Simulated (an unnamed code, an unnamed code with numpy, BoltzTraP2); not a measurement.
Entries from a set of simulations; values are calculated unless marked as measured.

**What limits the mobility in SnCl2 (invented, CdI2 type)**

The structure is trigonal, space group P-3m1 (No. 164). The conventional cell has a = 4.204 Å, b = 4.204 Å, c = 6.195 Å, α = 90.00°, β = 90.00°, γ = 120.00°. Nearest to Sn lie 6 Cl at 2.85 Å. Nearest to Cl lie 3 Sn at 2.85 Å. Farther neighbours and most contacts between anions are not listed.

```
Sn Cl
1.0
     4.20400    0.00000    0.00000
    -2.10200    3.64077    0.00000
     0.00000    0.00000    6.19483
Sn Cl
1 2
Direct
  0.00000 0.00000 0.00000
  0.33333 0.66667 0.24006
  0.66667 0.33333 0.75994
```

```yaml
method: DFT PBEsol, scalar-relativistic, plane waves, PAW
program: the unnamed code and the unnamed code with numpy post-processing
settings_of_one_run: cutoff 420 eV, 9×9×6 k-mesh, fixed occupations
cost: 3 runs, 80 s in all on 2 threads of Intel Xeon Platinum 8488C (Sapphire Rapids), shared host (the runs of this entry)
notes: The structure was built from a prototype and need not be the compound’s stable phase. The continuum model cannot tell whether a carrier traps itself on a few atoms, as holes do in many halides and oxides. These are closed-form models on parabolic, isotropic bands, good for trends. They leave out intervalley, optical deformation and piezoelectric scattering, so where polar coupling is weak the mobilities can be several times too high, for holes up to ten times. Semilocal functionals usually give gaps that are too small, and light masses that are too light along with them. Spin–orbit coupling is left out, which can shift and split bands of the heavier elements. The structure was built on a prototype and is not known to exist; its stability against other structures was not tested. If the crystal is layered, the relaxed spacing and all that follows from it lack the dispersion forces that bind the layers.
electron_polaron: α = 4.15, binding 118 meV, Hellwarth mobility (polar modes) 7.01 cm²/Vs at 300 K
hole_polaron: α = 5.65, binding 167 meV, Hellwarth mobility (polar modes) 1.53 cm²/Vs at 300 K
electron_hydrogenic_level: 3.42 meV, effective-mass donor or acceptor, conductivity mass and static constant
electron_bohr_radius: 45.3 Å
hole_hydrogenic_level: 7.63 meV, effective-mass donor or acceptor, conductivity mass and static constant
hole_bohr_radius: 20.3 Å
wannier_exciton_binding: 301, 2.36 meV, with eps_inf and with eps_static
```

Both carriers couple with intermediate strength, and form large polarons of raised mass. No relaxation-time mobility is given for the electron: its polar coupling is too strong for a scattering picture.

[Launcher and loader lines and one remark on files are left out of these logs.]

[Logs are printed without paths, hosts, clocks, repeated set-up lines and the standing remarks that a program may print on its own settings, such as how far it seeks lower states.]

[Hosts, paths, dates, database ids (printed as entryN), source tags and the programs' standing remarks are cut or masked in the printed files.]
